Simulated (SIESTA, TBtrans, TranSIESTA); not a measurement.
# Transport through 7 atomic layers of Si(001) between NiSi2(001) leads (relaxed at zero bias, lead layers held)

A study of how the conductance of 7 atomic layers of Si(001) between NiSi2(001) leads (relaxed at zero bias, lead layers held) changes with the level of theory. The current runs along the third cell vector; the first and last atoms are layers of the leads.

Main program and level: SIESTA 5.4.2, TranSIESTA 5.4.2 and TBtrans 5.4.2; PBE, numerical atomic orbitals (DZP), PseudoDojo norm-conserving files converted to PSML; other levels are named step by step, in the first sound run; inputs show where later runs differ.

### 1. The structure

The cell holds 45 atoms: 12 Ni and 33 Si. Its edges and angles: a = 3.847 Å, b = 3.847 Å, c = 43.805 Å, α = 90.0°, β = 90.0°, γ = 90.0°. Regions: left electrode layer, 12 atoms (4 Ni and 8 Si); scattering region, 21 atoms (4 Ni and 17 Si); right electrode layer, 12 atoms (4 Ni and 8 Si). The structure's axis is c.

### 2. Relaxing the channel

Contact distances set the coupling to the leads, so they are relaxed before any transport step; the lead layers are held so that they stay copies of the electrode cell.

The input, RELAX.fdf:

```
SystemLabel RELAX
NumberOfAtoms 45
NumberOfSpecies 2
%block ChemicalSpeciesLabel
  1 28 Ni
  2 14 Si
%endblock ChemicalSpeciesLabel
LatticeConstant 1.0 Ang
%block LatticeVectors
  3.846661 0.000000 0.000000
  0.000000 3.846661 0.000000
  0.000000 0.000000 43.805500
%endblock LatticeVectors
AtomicCoordinatesFormat Ang
%block AtomicCoordinatesAndAtomicSpecies
  0.000000 0.000000 0.680000 1
  1.923330 0.000000 2.040000 2
  0.000000 1.923330 2.040000 2
  1.923330 1.923330 3.400000 1
  1.923330 0.000000 4.760000 2
  0.000000 1.923330 4.760000 2
  0.000000 0.000000 6.120000 1
  1.923330 0.000000 7.480000 2
  0.000000 1.923330 7.480000 2
  1.923330 1.923330 8.840000 1
  1.923330 0.000000 10.200000 2
  0.000000 1.923330 10.200000 2
  0.000000 0.000000 11.560000 1
  1.923330 0.000000 12.920000 2
  0.000000 1.923330 12.920000 2
  1.923330 1.923330 14.280000 1
  1.923330 0.000000 15.640000 2
  0.000000 1.923330 15.640000 2
  0.000000 0.000000 17.100000 2
  1.923330 0.000000 18.474250 2
  1.923330 1.923330 19.848500 2
  0.000000 1.923330 21.222750 2
  0.000000 0.000000 22.597000 2
  1.923330 0.000000 23.971250 2
  1.923330 1.923330 25.345500 2
  1.923330 0.000000 26.805500 2
  0.000000 1.923330 26.805500 2
  0.000000 0.000000 28.165500 1
  1.923330 0.000000 29.525500 2
  0.000000 1.923330 29.525500 2
  1.923330 1.923330 30.885500 1
  1.923330 0.000000 32.245500 2
  0.000000 1.923330 32.245500 2
  0.000000 0.000000 33.605500 1
  1.923330 0.000000 34.965500 2
  0.000000 1.923330 34.965500 2
  1.923330 1.923330 36.325500 1
  1.923330 0.000000 37.685500 2
  0.000000 1.923330 37.685500 2
  0.000000 0.000000 39.045500 1
  1.923330 0.000000 40.405500 2
  0.000000 1.923330 40.405500 2
  1.923330 1.923330 41.765500 1
  1.923330 0.000000 43.125500 2
  0.000000 1.923330 43.125500 2
%endblock AtomicCoordinatesAndAtomicSpecies
XC.Functional GGA
XC.Authors PBE
PAO.BasisSize DZP
PAO.EnergyShift 0.01 Ry
PAO.SplitNorm 0.15
Mesh.Cutoff 250 Ry
ElectronicTemperature 800 K
Spin non-polarized
MaxSCFIterations 70
SCF.MustConverge true
SCF.DM.Tolerance 0.001
SCF.H.Tolerance 0.01 eV
SCF.Mixer.Method Pulay
SCF.Mixer.Weight 0.05
SCF.Mixer.History 10
WriteMullikenPop 1
%block kgrid.MonkhorstPack
  5 0 0 0.0
  0 5 0 0.0
  0 0 1 0.0
%endblock kgrid.MonkhorstPack
MD.TypeOfRun Broyden
MD.Steps 16
MD.MaxForceTol 0.08 eV/Ang
MD.MaxDispl 0.15 Ang
Geometry.Must.Converge false
WriteForces true
WriteMDXmol true
%block Geometry.Constraints
  atom [1 -- 12]
  atom [34 -- 45]
%endblock Geometry.Constraints
```

Started as:

```bash
$ OMP_NUM_THREADS=1 mpirun -n 8 siesta RELAX.fdf > relax.out
```

The program printed:

```text
[set-up: chosen lines alone; mixer, timer, moment and ruler lines and repeats of a warning are left out throughout]
                           *  WELCOME TO SIESTA  *
reinit: Reading from file RELAX.fdf
reinit: System Label: RELAX
Semicore shell(s) with  8 electrons included in the valence for Ni
%block PAO.Basis                 # Define Basis set
# WARNING: This information might be incomplete!
Ni                    5                    # Species label, number of l-shells
 n=3   0   1                         # n, l, Nzeta
   2.208
   1.000
 n=4   0   2                         # n, l, Nzeta
   6.167      4.453
   1.000      1.000
 n=3   1   1                         # n, l, Nzeta
   2.442
   1.000
 n=4   1   1                         # n, l, Nzeta
   6.167
   1.000
 n=3   2   2                         # n, l, Nzeta
   3.774      2.322
   1.000      1.000
Si                    2                    # Species label, number of l-shells
 n=3   0   2                         # n, l, Nzeta
   5.392      3.847
   1.000      1.000
 n=3   1   2 P   1                   # n, l, Nzeta, Polarization, NzetaPol
   6.844      4.952
   1.000      1.000
%endblock PAO.Basis
siesta: System type = bulk
initatomlists: Number of atoms, orbitals, and projectors:     45   657   810
redata: Spin configuration                          = none
redata: Mesh Cutoff                                 =   250.0000 Ry
redata: Max. number of SCF Iter                     =       70
Total number of electrons:   348.000000
siesta: k-grid: Number of k-points = 13
  [ 1 -- 12 ]
  [ 34 -- 45 ]
                        Begin Broyden opt. move =      0
Attempting to read DM from file... Failed...
InitMesh: MESH = 40 x 40 x 432 = 691200
InitMesh: Mesh cutoff (required, used) =   250.000   268.789 Ry
[...]
iscf     Eharris(eV)        E_KS(eV)     FreeEng(eV)     dDmax    Ef(eV) dHmax(eV)
   scf:    1   -56007.205904   -57773.813618   -57774.044737  1.698993 -2.730139159.781100
   scf:    2    81939.969089   -13952.980761   -13953.373646  1.649680 -3.768489**********
   scf:    3   -55434.116950   -58328.539381   -58328.759276  1.792196 -3.369870101.293351
   scf:    4   -58557.007124   -58506.979001   -58507.163740  0.238495 -3.236447 32.629796
   scf:    5   -58591.047424   -58562.087094   -58562.268038  0.108501 -3.492222  9.277216
   scf:    6   -58577.492148   -58575.420134   -58575.628109  0.068787 -3.721935 12.901283
   scf:    7   -58576.904424   -58576.427883   -58576.636137  0.007837 -3.733762 11.467946
   scf:    8   -58579.621453   -58578.377395   -58578.586670  0.010783 -3.754390  6.450124
   scf:    9   -58578.850308   -58579.241914   -58579.452482  0.017202 -3.762052  2.311079
   scf:   10   -58579.358858   -58579.301683   -58579.512540  0.005325 -3.762750  2.032829
   scf:   11   -58579.418964   -58579.501528   -58579.715362  0.039992 -3.769383  2.300297
   scf:   12   -58579.592317   -58579.604234   -58579.820305  0.009113 -3.777115  0.513346
[... 81 or more further cycles, with the geometry moves between them ...]
   scf:    4   -58516.850380   -58559.239546   -58559.463850  0.069897 -3.849400 40.011058
   scf:    5   -58579.796701   -58578.112857   -58578.337583  0.048920 -3.816254 10.821573
   scf:    6   -58579.919260   -58579.109320   -58579.334059  0.002694 -3.807894  7.478923
   scf:    7   -58580.296551   -58579.877873   -58580.102789  0.003431 -3.797405  2.844329
   scf:    8   -58579.897501   -58579.995775   -58580.220422  0.002655 -3.789563  0.838299
   scf:    9   -58580.003471   -58580.008613   -58580.233335  0.000726 -3.790670  0.184492
   scf:   10   -58580.008924   -58580.008848   -58580.233536  0.000305 -3.790167  0.182775
   scf:   11   -58580.006123   -58580.008748   -58580.233381  0.000243 -3.789320  0.219297
   scf:   12   -58580.009531   -58580.009448   -58580.234108  0.000123 -3.789717  0.021674
   scf:   13   -58580.009442   -58580.009446   -58580.234113  0.000070 -3.789769  0.021293
   scf:   14   -58580.009418   -58580.009439   -58580.234121  0.000085 -3.789919  0.011079
   scf:   15   -58580.009439   -58580.009440   -58580.234123  0.000017 -3.789927  0.001966
SCF Convergence by DM+H criterion
max |DM_out - DM_in|         :     0.0000171197
max |H_out - H_in|      (eV) :     0.0019657605
SCF cycle converged after 15 iterations
[...]
siesta: E_KS(eV) =           -58580.0094
[...]
Max    0.067533    constrained
[...]
outcoor: Relaxed atomic coordinates (Ang):
[...]
siesta: Final energy (eV):
siesta:  Band Struct. =   -9771.161302
siesta:       Kinetic =   27217.975115
siesta:       Hartree =   88941.646038
siesta:         Edftu =       0.000000
siesta:       Eso     =       0.000000
siesta:    Ext. field =       0.000000
siesta:         Exch. =   -7875.075610
siesta:         Corr. =    -544.614203
siesta:     Bulk bias =       0.000000
siesta:   Exch.-corr. =   -8419.689814
siesta:  Ion-electron = -206122.724485
siesta:       Ion-ion =   39802.783707
siesta:       Ekinion =       0.000000
siesta: D3 dispersion =       0.000000
siesta:         Total =  -58580.009440
siesta:         Fermi =      -3.789927
[...]
WARNING: BASIS_ENTHALPY and BASIS_HARRIS_ENTHALPY files are deprecated. They will be removed in future releases.
[...]
Job completed
Job completed
```

Run time: 8 min. Hardware: 8 MPI ranks of Arm Neoverse V2, shared host; peak memory 2 GiB.

Relaxation path:

```csv
step,energy less that of the first step (eV)
1,0.0000
2,-0.1323
3,-0.3112
4,-0.3473
5,-0.3543
6,-0.3592
```

The atoms that moved most (Å):

```csv
atom,dx,dy,dz,length
Si17,0.000,0.000,-0.165,0.165
Si26,0.000,0.000,0.164,0.164
Si20,0.000,0.000,0.077,0.077
Si24,0.000,0.000,-0.077,0.077
Si19,0.000,0.000,0.053,0.053
Si25,0.000,0.000,-0.053,0.053
Si29,0.000,0.000,0.050,0.050
Si14,0.000,0.000,-0.048,0.048
```

This step gave:

- free energy: -58580.2341 eV
- Fermi energy: -3.790 eV
- orbitals: 657
- largest force component on a free atom: 0.06753 eV/Å
- geometry steps: 7

The path lists 6 of the run's 7 geometries; the energy of the last one is missing from the table. From the first geometry to the last the energy changes by -0.364 eV.

### 3. The electrode

This step: PBE, numerical atomic orbitals (DZP), PseudoDojo norm-conserving files converted to PSML; periodic bulk run (SIESTA 5.4.2).

System of this step: principal layer of the lead. The structure is cubic, space group Fm-3m (No. 225). Conventional cell: a = 5.440 Å, b = 5.440 Å, c = 5.440 Å, α = 90.00°, β = 90.00°, γ = 90.00°. Ni has 8 Si at 2.36 Å nearest. Nearest to Si lie 4 Ni at 2.36 Å. Farther neighbours are not listed.

The half-infinite leads enter through self-energies, which come from the Hamiltonian of one bulk principal layer. This run also gives the lead's Fermi level, to which the junction is matched.

The input, ELEC.fdf:

```
SystemLabel ELEC
NumberOfAtoms 12
NumberOfSpecies 2
%block ChemicalSpeciesLabel
  1 28 Ni
  2 14 Si
%endblock ChemicalSpeciesLabel
LatticeConstant 1.0 Ang
%block LatticeVectors
  3.846661 0.000000 0.000000
  0.000000 3.846661 0.000000
  0.000000 0.000000 10.880000
%endblock LatticeVectors
AtomicCoordinatesFormat Ang
%block AtomicCoordinatesAndAtomicSpecies
  0.000000 0.000000 0.680000 1
  1.923330 0.000000 2.040000 2
  0.000000 1.923330 2.040000 2
  1.923330 1.923330 3.400000 1
  1.923330 0.000000 4.760000 2
  0.000000 1.923330 4.760000 2
  0.000000 0.000000 6.120000 1
  1.923330 0.000000 7.480000 2
  0.000000 1.923330 7.480000 2
  1.923330 1.923330 8.840000 1
  1.923330 0.000000 10.200000 2
  0.000000 1.923330 10.200000 2
%endblock AtomicCoordinatesAndAtomicSpecies
XC.Functional GGA
XC.Authors PBE
PAO.BasisSize DZP
PAO.EnergyShift 0.01 Ry
PAO.SplitNorm 0.15
Mesh.Cutoff 300 Ry
ElectronicTemperature 300 K
Spin non-polarized
MaxSCFIterations 200
SCF.MustConverge true
SCF.DM.Tolerance 0.0001
SCF.H.Tolerance 0.001 eV
SCF.Mixer.Method Pulay
SCF.Mixer.Weight 0.05
SCF.Mixer.History 10
WriteMullikenPop 1
%block kgrid.MonkhorstPack
  8 0 0 0.0
  0 8 0 0.0
  0 0 10 0.0
%endblock kgrid.MonkhorstPack
Diag.ParallelOverK true
TS.HS.Save true
TS.DE.Save true
```

Started as:

```bash
$ OMP_NUM_THREADS=1 mpirun -n 8 siesta ELEC.fdf > dzp.lead.out
```

The program printed:

```text
[set-up: chosen lines alone; mixer, timer, moment and ruler lines and repeats of a warning are left out throughout]
                           *  WELCOME TO SIESTA  *
reinit: Reading from file ELEC.fdf
reinit: System Label: ELEC
Semicore shell(s) with  8 electrons included in the valence for Ni
%block PAO.Basis                 # Define Basis set
# WARNING: This information might be incomplete!
Ni                    5                    # Species label, number of l-shells
 n=3   0   1                         # n, l, Nzeta
   2.208
   1.000
 n=4   0   2                         # n, l, Nzeta
   6.167      4.453
   1.000      1.000
 n=3   1   1                         # n, l, Nzeta
   2.442
   1.000
 n=4   1   1                         # n, l, Nzeta
   6.167
   1.000
 n=3   2   2                         # n, l, Nzeta
   3.774      2.322
   1.000      1.000
Si                    2                    # Species label, number of l-shells
 n=3   0   2                         # n, l, Nzeta
   5.392      3.847
   1.000      1.000
 n=3   1   2 P   1                   # n, l, Nzeta, Polarization, NzetaPol
   6.844      4.952
   1.000      1.000
%endblock PAO.Basis
siesta: System type = bulk
initatomlists: Number of atoms, orbitals, and projectors:     12   180   216
redata: Spin configuration                          = none
redata: Mesh Cutoff                                 =   300.0000 Ry
redata: Max. number of SCF Iter                     =      200
Total number of electrons:   104.000000
siesta: k-grid: Number of k-points = 360
Attempting to read DM from file... Failed...
InitMesh: MESH = 48 x 48 x 120 = 276480
InitMesh: Mesh cutoff (required, used) =   300.000   336.207 Ry
[...]
iscf     Eharris(eV)        E_KS(eV)     FreeEng(eV)     dDmax    Ef(eV) dHmax(eV)
   scf:    1   -18776.787961   -19062.404570   -19062.408566  1.594863 -2.193035 38.087228
   scf:    2   -19206.601953   -19144.824818   -19144.829994  0.200160 -2.546820 21.699972
   scf:    3   -19192.461924   -19181.988329   -19181.996580  0.188252 -3.580093  2.676220
   scf:    4   -19171.288802   -19179.155459   -19179.161689  0.094668 -3.903076  6.006114
   scf:    5   -19183.949341   -19182.151207   -19182.159273  0.053132 -3.775072  2.206729
   scf:    6   -19182.111905   -19182.498151   -19182.507040  0.020708 -3.658124  0.939340
   scf:    7   -19181.458550   -19182.270517   -19182.278720  0.018100 -3.761577  1.890358
   scf:    8   -19182.614906   -19182.573934   -19182.582478  0.012576 -3.691034  0.006246
   scf:    9   -19182.572880   -19182.573544   -19182.582098  0.000415 -3.688796  0.067383
   scf:   10   -19182.573803   -19182.573921   -19182.582462  0.000557 -3.691903  0.015081
mix: Pulay -- inversion failed, > SVD [rank/size] 5 / 9
   scf:   11   -19182.573930   -19182.573937   -19182.582481  0.000116 -3.691266  0.002421
   scf:   12   -19182.573938   -19182.573938   -19182.582481  0.000008 -3.691308  0.001270
   scf:   13   -19182.573938   -19182.573938   -19182.582481  0.000009 -3.691355  0.000035
SCF Convergence by DM+H criterion
max |DM_out - DM_in|         :     0.0000086305
max |H_out - H_in|      (eV) :     0.0000345584
SCF cycle converged after 13 iterations
[...]
siesta: E_KS(eV) =           -19182.5739
[...]
Max    0.000005    constrained
[...]
siesta: Final energy (eV):
siesta:  Band Struct. =   -3128.721390
siesta:       Kinetic =    8946.092934
siesta:       Hartree =    7854.725213
siesta:         Edftu =       0.000000
siesta:       Eso     =       0.000000
siesta:    Ext. field =       0.000000
siesta:         Exch. =   -2513.757836
siesta:         Corr. =    -165.697253
siesta:     Bulk bias =       0.000000
siesta:   Exch.-corr. =   -2679.455088
siesta:  Ion-electron =  -25000.935989
siesta:       Ion-ion =   -8303.001007
siesta:       Ekinion =       0.000000
siesta: D3 dispersion =       0.000000
siesta:         Total =  -19182.573938
siesta:         Fermi =      -3.691355
[...]
WARNING: BASIS_ENTHALPY and BASIS_HARRIS_ENTHALPY files are deprecated. They will be removed in future releases.
[...]
Mulliken Atomic Populations:
Atom #   charge [q] valence [e]  Species
     1     0.340385   17.659615  Ni
     2    -0.170192    4.170192  Si
     3    -0.170192    4.170192  Si
     4     0.340384   17.659616  Ni
     5    -0.170192    4.170192  Si
     6    -0.170192    4.170192  Si
     7     0.340385   17.659615  Ni
     8    -0.170192    4.170192  Si
     9    -0.170192    4.170192  Si
    10     0.340384   17.659616  Ni
    11    -0.170192    4.170192  Si
    12    -0.170192    4.170192  Si
--------------------
 Total    -0.000000
[...]
Job completed
Job completed
```

Run time: 26 s. Hardware: 8 MPI ranks; peak memory 1.7 GiB.

Numbers from this step:

* free energy: -19182.5825 eV
* Fermi energy: -3.691 eV
* orbitals: 180
* largest coupling past the next principal layer: 0 eV

SIESTA lists orbital radii in bohr. The longest on the lead's atoms, 6.84 bohr, is 3.62 Å, so two such orbitals overlap up to 7.24 Å; the nearest atoms of layers two apart are 12.39 Å apart. The projectors of the pseudopotentials let the Hamiltonian reach a little farther than the overlap.

The open system couples each principal layer to its neighbours alone. The stored Hamiltonian has no element past the next layer.

(Part 1 of 4 ends here.)

[Logs are printed without paths, hosts, clocks, repeated set-up lines and the standing remarks that a program may print on its own settings, such as how far it seeks lower states.]

[Hosts, paths, dates, database ids (printed as entryN), source tags and the programs' standing remarks are cut or masked in the printed files.]

[The hand estimate by Mott's formula is printed only where it lies within 25 % of the full integral.]
